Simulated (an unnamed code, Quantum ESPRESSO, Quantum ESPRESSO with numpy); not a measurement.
# Quantum ESPRESSO and the unnamed code on the carriers of Mg2SO (invented, alpha-NaFeO2 type), part 3 of 6

Wanted: the same band-edge quantities of Mg2SO (invented, alpha-NaFeO2 type) from two programs at one cell.

Quantum ESPRESSO 7.5 and the unnamed code; DFT PBE, scalar-relativistic, plane waves, GBRV ultrasoft pseudopotentials (the session's first sound run).

So far. Step 2 (Ground state, Quantum ESPRESSO): At this level the gap is 0.97 eV on the k-mesh of the self-consistent run, which can miss the band edges.

### 4. Effective masses, Quantum ESPRESSO

Central differences along 13 directions give the curvature at each extremum. Two step lengths are used, which the caption names.

bands.in

```
&control
  verbosity = 'high'
   calculation = 'bands'
   prefix = 'x'
   outdir = './tmp'
   pseudo_dir = './pseudo'
/
&system
  nbnd = 26
   ibrav = 0
   nat = 4
   ntyp = 3
   ecutwfc = 45.0
   ecutrho = 270.0
   occupations = 'fixed'
/
&electrons
  diago_full_acc = .true.
  diago_thr_init = 1.0d-9
   conv_thr = 1.0d-12
   mixing_beta = 0.7
   electron_maxstep = 100
/
ATOMIC_SPECIES
 O      15.9990  O.upf
 S      32.0600  S.upf
 Mg     24.3050  Mg.upf
CELL_PARAMETERS angstrom
     1.682589007    0.971443216    5.545207388
    -1.682589007    0.971443216    5.545207388
     0.000000000   -1.942886432    5.545207388
ATOMIC_POSITIONS crystal
 O      0.000000000   0.000000000   0.000000000
 S      0.500000000   0.500000000   0.500000000
 Mg     0.261461713   0.261461713   0.261461713
 Mg     0.738538287   0.738538287   0.738538287
K_POINTS crystal
 106
   0.000000000  0.000000000  0.000000000 1
   0.002142339 -0.002142339  0.000000000 1
   0.001236880  0.001236880 -0.002473760 1
   0.007060377  0.007060377  0.007060377 1
   0.002389469 -0.000640256 -0.001749212 1
   0.000640256 -0.002389469  0.001749212 1
   0.006507303  0.003477578  0.004992441 1
  -0.003477578 -0.006507303 -0.004992441 1
      [... 98 more points cut here ...]
```

The run is started by

```console
> OMP_NUM_THREADS=1 mpirun -n 4 pw.x -nk 4 -in bands.in > bands.out
```

What it wrote:

```text
[banner, memory and clock lines left out]
Program PWSCF v.7.5

     Atomic positions and unit cell read from directory:
     ./tmp/x.save/

     Message from routine setup:
     using ibrav=0 with symmetry is DISCOURAGED, use correct ibrav instead

     G-vector sticks info

     bravais-lattice index     =            0
     lattice parameter (alat)  =      11.1035  a.u.
     unit-cell volume          =     366.9958 (a.u.)^3
     number of atoms/cell      =            4
     number of atomic types    =            3
     number of electrons       =        32.00
     number of Kohn-Sham states=           26
     kinetic-energy cutoff     =      45.0000  Ry
     charge density cutoff     =     270.0000  Ry
     Exchange-correlation=  SLA  PW   PBX  PBC
                           (   1   4   3   4   0   0   0)

     celldm(1)=  11.103509  celldm(2)=   0.000000  celldm(3)=   0.000000
     celldm(4)=   0.000000  celldm(5)=   0.000000  celldm(6)=   0.000000

     crystal axes: (cart. coord. in units of alat)
               a(1) = (   0.286363   0.165332   0.943749 )
               a(2) = (  -0.286363   0.165332   0.943749 )
               a(3) = (   0.000000  -0.330663   0.943749 )

     reciprocal axes: (cart. coord. in units 2 pi/alat)
               b(1) = (  1.746037  1.008075  0.353201 )
               b(2) = ( -1.746037  1.008075  0.353201 )
               b(3) = (  0.000000 -2.016149  0.353201 )

     PseudoPot. # 1 for O  read from file:
     ./pseudo/O.upf
     Pseudo is Ultrasoft + core correction, Zval =  6.0
     Using radial grid of  737 points,  5 beta functions with:
                l(1) =   0
                l(2) =   0
                l(3) =   1
                l(4) =   1
                l(5) =   2
     Q(r) pseudized with  8 coefficients,  rinner =    0.900   0.900   0.900
                                                       0.900   0.900

     PseudoPot. # 2 for S  read from file:
     ./pseudo/S.upf
     Pseudo is Ultrasoft + core correction, Zval =  6.0
     Using radial grid of  907 points,  6 beta functions with:
                l(1) =   0
                l(2) =   0
                l(3) =   1
                l(4) =   1
                l(5) =   2
                l(6) =   2
     Q(r) pseudized with  8 coefficients,  rinner =    1.300   1.300   1.300
                                                       1.300   1.300

     PseudoPot. # 3 for Mg read from file:
     ./pseudo/Mg.upf
     Pseudo is Ultrasoft, Zval = 10.0
     Using radial grid of  821 points,  7 beta functions with:
                l(1) =   0
                l(2) =   0
                l(3) =   0
                l(4) =   1
                l(5) =   1
                l(6) =   2
                l(7) =   2
     Q(r) pseudized with  8 coefficients,  rinner =    1.200   1.200   1.200
                                                       1.200   1.200

     atomic species   valence    mass     pseudopotential
     O                 6.00    15.99900     O ( 1.00)
     S                 6.00    32.06000     S ( 1.00)
     Mg               10.00    24.30500     Mg( 1.00)

     12 Sym. Ops., with inversion, found

   Cartesian axes

     site n.     atom                  positions (alat units)
         1        O      tau(   1) = (   0.0000000   0.0000000   0.0000000  )
         2        S      tau(   2) = (   0.0000000   0.0000000   1.4156232  )
         3        Mg     tau(   3) = (  -0.0000000   0.0000000   0.7402625  )
         4        Mg     tau(   4) = (  -0.0000000  -0.0000000   2.0909838  )

   Crystallographic axes

     site n.     atom                  positions (cryst. coord.)
         1        O      tau(   1) = (  0.0000000  0.0000000  0.0000000  )
         2        S      tau(   2) = (  0.5000000  0.5000000  0.5000000  )
         3        Mg     tau(   3) = (  0.2614617  0.2614617  0.2614617  )
         4        Mg     tau(   4) = (  0.7385383  0.7385383  0.7385383  )

     number of k points=   106
                       cart. coord. in units 2pi/alat
        k(    1) = (   0.0000000   0.0000000   0.0000000), wk =   0.0188679
        k(    2) = (   0.0074812   0.0000000  -0.0000000), wk =   0.0188679
        k(    3) = (   0.0000000   0.0074812   0.0000000), wk =   0.0188679
        k(    4) = (  -0.0000000   0.0000000   0.0074812), wk =   0.0188679
        k(    5) = (   0.0052900   0.0052900   0.0000000), wk =   0.0188679
        k(    6) = (   0.0052900  -0.0052900  -0.0000000), wk =   0.0188679
        [...]

                       cryst. coord.
        k(    1) = (   0.0000000   0.0000000   0.0000000), wk =   0.0188679
        k(    2) = (   0.0021423  -0.0021423  -0.0000000), wk =   0.0188679
        k(    3) = (   0.0012369   0.0012369  -0.0024738), wk =   0.0188679
        k(    4) = (   0.0070604   0.0070604   0.0070604), wk =   0.0188679
        k(    5) = (   0.0023895  -0.0006403  -0.0017492), wk =   0.0188679
        k(    6) = (   0.0006403  -0.0023895   0.0017492), wk =   0.0188679
        [...]

     Dense  grid:    27511 G-vectors     FFT dimensions: (  60,  60,  60)

     Smooth grid:    14985 G-vectors     FFT dimensions: (  48,  48,  48)

     Check: negative core charge=   -0.000002

     The potential is recalculated from file :
     ./tmp/x.save/charge-density

     Starting wfcs are   18 randomized atomic wfcs +    8 random wfcs

     Band Structure Calculation
     Davidson diagonalization with overlap

     Computing kpt #:     1  of    27 on this pool

     Computing kpt #:     2  of    27 on this pool

     Computing kpt #:     3  of    27 on this pool

     Computing kpt #:     4  of    27 on this pool

     Computing kpt #:     5  of    27 on this pool

     Computing kpt #:     6  of    27 on this pool

     Computing kpt #:     7  of    27 on this pool

     Computing kpt #:     8  of    27 on this pool

     Computing kpt #:     9  of    27 on this pool

     Computing kpt #:    10  of    27 on this pool

     Computing kpt #:    11  of    27 on this pool

     Computing kpt #:    12  of    27 on this pool

     Computing kpt #:    13  of    27 on this pool

     Computing kpt #:    14  of    27 on this pool

     Computing kpt #:    15  of    27 on this pool

     Computing kpt #:    16  of    27 on this pool

[...]
Computing kpt #:    20  of    27 on this pool

     Computing kpt #:    21  of    27 on this pool

     Computing kpt #:    22  of    27 on this pool

     Computing kpt #:    23  of    27 on this pool

     Computing kpt #:    24  of    27 on this pool

     Computing kpt #:    25  of    27 on this pool

     Computing kpt #:    26  of    27 on this pool

     Computing kpt #:    27  of    27 on this pool

     ethr =  1.00E-09,  avg # of iterations = 37.9

     End of band structure calculation

          k = 0.0000 0.0000 0.0000 (  1889 PWs)   bands (ev):

   -67.2844 -67.2817 -34.0750 -34.0487 -34.0449 -34.0449 -34.0402 -34.0402
   -10.0250  -5.1260   2.0341   5.1382   5.1382   6.4270   8.0189   8.0189
     8.9850  13.8852  16.2979  16.2979  17.3480  17.3937  17.3937  18.0867
    20.3968  21.1876

          k = 0.0075 0.0000-0.0000 (  1889 PWs)   bands (ev):

   -67.2844 -67.2817 -34.0750 -34.0487 -34.0449 -34.0449 -34.0402 -34.0402
   -10.0250  -5.1258   2.0343   5.1377   5.1381   6.4270   8.0176   8.0186
     8.9858  13.8863  16.2969  16.2985  17.3483  17.3917  17.3937  18.0869
    20.3986  21.1860

          k = 0.0000 0.0075 0.0000 (  1889 PWs)   bands (ev):

   -67.2844 -67.2817 -34.0750 -34.0487 -34.0449 -34.0449 -34.0402 -34.0402
   -10.0250  -5.1258   2.0343   5.1377   5.1381   6.4270   8.0176   8.0186
     8.9858  13.8863  16.2969  16.2985  17.3483  17.3917  17.3937  18.0869
    20.3986  21.1860

          k =-0.0000 0.0000 0.0075 (  1889 PWs)   bands (ev):

   -67.2844 -67.2817 -34.0750 -34.0487 -34.0449 -34.0449 -34.0402 -34.0402
   -10.0250  -5.1260   2.0345   5.1382   5.1382   6.4259   8.0188   8.0188
     8.9862  13.8853  16.2980  16.2980  17.3432  17.3940  17.3940  18.0902
    20.3977  21.1863

     [... levels at further points cut ...]
          k = 0.0162-0.0162-0.0162 (  1881 PWs)   bands (ev):

   -67.2844 -67.2817 -34.0749 -34.0487 -34.0449 -34.0449 -34.0402 -34.0402
   -10.0245  -5.1250   2.0376   5.1330   5.1376   6.4211   8.0075   8.0165
     8.9979  13.8955  16.2892  16.3031  17.3279  17.3765  17.3960  18.1055
    20.4183  21.1583

     XML data file, pseudopotentials, collected wavefunctions
```

Numbers from this step:

* gap: 0.9662 eV
* least direct gap at the extrema: 0.9662 eV

Principal masses from central differences at 0.008 and 0.03 1/Å; none where several bands meet, where no mass tensor could be fitted or where the gap at the point is too small for a parabola; 0.04 and 0.08 1/Å away from Γ, extrapolated to zero step, since the plane-wave count jumps with k. Band extrema:

| band | point | k1 | k2 | k3 | valleys in the zone | degeneracy | E - E_VBM (eV) | direct gap there (eV) | m1 (m_e) | m2 (m_e) | m3 (m_e) | DOS mass of one valley (m_e) | conductivity mass (m_e) | non-parabolicity (1/eV) |
| --- | --- | --- | --- | --- | --- | --- | --- | --- | --- | --- | --- | --- | --- | --- |
| conduction | Γ | 0 | 0 | 0 | 1 | 1 | 0.9662 | 0.9662 | 0.212 | 0.304 | 0.304 | 0.27 | 0.266 | - |
| valence | Γ | 0 | 0 | 0 | 1 | 2 | 0 | 0.9662 | - | - | - | - | - | - |

Cartesian directions of the cell. Directional masses, by row:

| band | point | branch from the edge | offset from the edge (eV) | m along 100 (m_e) | m along 010 (m_e) | m along 001 (m_e) | m along 110 (m_e) | m along 101 (m_e) | m along 011 (m_e) | m along 111 (m_e) |
| --- | --- | --- | --- | --- | --- | --- | --- | --- | --- | --- |
| conduction | Γ | 1 | 0 | 0.304 | 0.304 | 0.212 | 0.304 | 0.25 | 0.25 | 0.265 |
| valence | Γ | 1 | 0 | 1.12 | 1.12 | 9.63 | 1.12 | 2.02 | 2.37 | 1.48 |
| valence | Γ | 2 | 0 | 0.199 | 0.199 | 9.63 | 0.199 | 0.39 | 0.38 | 0.3 |

The refined gap is 0.966 eV, within a few meV of the value on the ground-state mesh.

### 5. Transport from the interpolated bands, Quantum ESPRESSO

The bands are interpolated by star functions and summed on a fine mesh. With rigid bands and one relaxation time τ, the Seebeck coefficient is free of τ and the conductivities scale with it.

This step: DFT PBE, scalar-relativistic, plane waves, GBRV ultrasoft pseudopotentials (Quantum ESPRESSO with numpy post-processing).

Numbers from this step:

```yaml
hole_density_of_states_mass_at_300_k: 3.05 m_e, all valleys
electron_density_of_states_mass_at_300_k: 0.274 m_e, all valleys; rough where light
gap_used: 0.9662 eV
```

Mean of the diagonal. Table of Seebeck coefficient by n-type doping:

| n-type doping (cm^-3) | 300 K (μV/K) | 600 K (μV/K) | 900 K (μV/K) |
| --- | --- | --- | --- |
| 1.0e17 | -523 | -615 | -347 |
| 1.0e18 | -327 | -420 | -450 |
| 3.0e18 | -237 | -327 | -379 |
| 1.0e19 | - | -229 | -281 |
| 3.0e19 | -84.2 | -149 | -196 |
| 1.0e20 | -41.6 | -81.3 | -116 |
| 3.0e20 | -21.2 | -43.6 | -64.8 |
| 1.0e21 | -11 | -22.4 | - |

Mean of the diagonal. The Seebeck coefficient by p-type doping:

| p-type doping (cm^-3) | 300 K (μV/K) | 600 K (μV/K) | 900 K (μV/K) |
| --- | --- | --- | --- |
| 1.0e17 | 815 | 653 | -193 |
| 1.0e18 | 616 | 681 | 204 |
| 3.0e18 | 522 | 589 | 348 |
| 1.0e19 | 418 | 486 | 472 |
| 3.0e19 | 324 | 392 | 423 |
| 1.0e20 | 223 | 288 | 326 |
| 3.0e20 | 134 | 195 | 233 |
| 1.0e21 | 54.1 | 100 | 134 |

The hot, lightly doped rows show conduction by both carriers. Its onset is set by the gap, which a semilocal level does not get right.

Settings: bands on 12×12×12 points, 1090 star functions (5 a point), sums on 81×81×81; no shift of the gap.

### 6. Deformation potentials, Quantum ESPRESSO

Levels of different cells share no zero. Differences between bands need none; single edges are taken against the potential at the nuclei and a deep semicore band.

Numbers from this step:

```
modulus for uniform scaling (Voigt)     : 98 GPa
conduction volume potential             : -1.569 eV, from the deepest semicore band
valence volume potential                : 0.188 eV, from the deepest semicore band
longitudinal constants                  : 165.2, 165.2, 205.5 GPa, along x, y and z of the run's Cartesian frame, ions relaxed
effective acoustic potentials           : 1.68, 6.45 eV, electrons and holes, as the scattering model takes them: the volume part, with a shear part where a uniaxial potential or b and d were obtained; below cubic symmetry the r.m.s. over the strain directions that were run, each counted once
bulk modulus                            : 98 GPa
volume deformation potential of the gap : -1.758 eV, dE_gap/dlnV
pressure coefficient of the gap         : 16.8 meV/GPa
```

Central differences at +-0.01; hydro per unit volume strain; mean over a degenerate set; potential at the nuclei: smooth potential under a Gaussian of 0.2 Å, mean over atoms; neither reference gives absolute potentials. Deformation, by row:

| strain | band | point | kx (Å⁻¹) | ky (Å⁻¹) | kz (Å⁻¹) | dE/d(strain), from the electrostatic potential at the nuclei (eV) | the same from the deepest semicore band (eV) | lowest branch less the mean (eV) | highest branch less the mean (eV) |
| --- | --- | --- | --- | --- | --- | --- | --- | --- | --- |
| hydro | conduction | Γ | 0 | 0 | 0 | -2.755 | -1.569 | - | - |
| hydro | valence | Γ | 0 | 0 | 0 | -0.997 | 0.188 | 0 | 0 |
| xx | conduction | Γ | 0 | 0 | 0 | -2.548 | -1.368 | - | - |
| xx | valence | Γ | 0 | 0 | 0 | -4.518 | -3.337 | -4.537 | 4.537 |
| zz | conduction | Γ | 0 | 0 | 0 | -3.125 | -1.935 | - | - |
| zz | valence | Γ | 0 | 0 | 0 | 5.983 | 7.173 | 0 | 0 |

One per cent more volume, by uniform scaling, moves the gap of 0.97 eV by -18 meV.

(Continued in part 4 of 6.)

[Launcher and loader lines and one remark on files are left out of these logs.]

[Logs are printed without paths, hosts, clocks, repeated set-up lines and the standing remarks that a program may print on its own settings, such as how far it seeks lower states.]

[Hosts, paths, dates, database ids (printed as entryN), source tags and the programs' standing remarks are cut or masked in the printed files.]
